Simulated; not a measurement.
**A faulty run on twisted 2H-MoS2/Janus WSSe monolayer on bilayer, 38.21° (63 atoms)**

Program: an electronic-structure code. The cell: 14 Mo, 35 S, 7 W and 7 Se.

input.yaml reads:

```yaml
crystal:
  lattice:
    - [8.4399, 0.0, 0.0]
    - [-4.21995, 7.30917, 0.0]
    - [0.0, 0.0, 29.89]
  atoms:
    - { symbol: Mo, position: [0.19283, 0.23877, 0.28649] }
    - { symbol: S, position: [0.23626, 0.04672, 0.33867] }
    - { symbol: S, position: [0.23714, 0.04594, 0.23361] }
    - { symbol: Mo, position: [0.33215, 0.66344, 0.28649] }
    - { symbol: S, position: [0.38112, 0.47736, 0.33912] }
    - { symbol: S, position: [0.38267, 0.47867, 0.23419] }
    - { symbol: Mo, position: [0.47554, 0.09286, 0.28607] }
    - { symbol: S, position: [0.52445, 0.90545, 0.33842] }
    - { symbol: S, position: [0.52511, 0.90554, 0.23407] }
    - { symbol: Mo, position: [0.61602, 0.52191, 0.28622] }
    - { symbol: S, position: [0.66516, 0.33074, 0.33865] }
    - { symbol: S, position: [0.66782, 0.33375, 0.23385] }
    - { symbol: Mo, position: [0.76132, 0.95483, 0.28671] }
    - { symbol: S, position: [0.80936, 0.76123, 0.33911] }
    - { symbol: S, position: [0.80761, 0.7612, 0.23431] }
    - { symbol: Mo, position: [0.90499, 0.38101, 0.28631] }
    - { symbol: S, position: [0.95011, 0.19059, 0.3391] }
    - { symbol: S, position: [0.95267, 0.19097, 0.2341] }
    [... 39 atom lines left out ...]
    - { symbol: W, position: [0.571, 0.93723, 0.71465] }
    - { symbol: S, position: [0.61709, 0.17223, 0.76625] }
    - { symbol: Se, position: [0.61556, 0.17326, 0.65743] }
    - { symbol: W, position: [0.71136, 0.64855, 0.71447] }
    - { symbol: S, position: [0.76069, 0.88773, 0.76614] }
    - { symbol: Se, position: [0.75977, 0.88642, 0.65799] }
kpoints:
  mp_grid: { grid: [2, 2, 1] }
hamiltonian:
  xc: pbe
  dispersion: d3bj
  pseudopotentials: { kind: paw, core: large }
scf:
  max_iter: 80
output:
  forces: true
```

Command:

```console
dft run input.yaml --threads 8 --pin off --max-ram 15872MiB --backend cpu --events-out ev --progress --plain --runs-dir out
```

The log of the run:

```text
Error: YAML parse error: `scf.occupations.method` is required: fixed only where the cell keeps a band gap throughout the run, explicit beside scf.occupations.values (under evaluate: without them), else a smearing such as fermi_dirac (scf.occupations.width is optional; its entry in the input reference gives the default)
```

Run time: 0.03 s. Hardware: 8 threads of Arm Neoverse V1, shared host; peak memory 0.022 GiB.

What is at fault here, and what would mend it?

No occupation method: scf.occupations.method removed.

The fix is to set scf.occupations.method back to "fixed".

The program refused it before any cycle.

[Logs are printed without paths, hosts, clocks, repeated set-up lines and the standing remarks that a program may print on its own settings, such as how far it seeks lower states.]

[Hosts, paths, dates, database ids (printed as entryN), source tags and the programs' standing remarks are cut or masked in the printed files.]
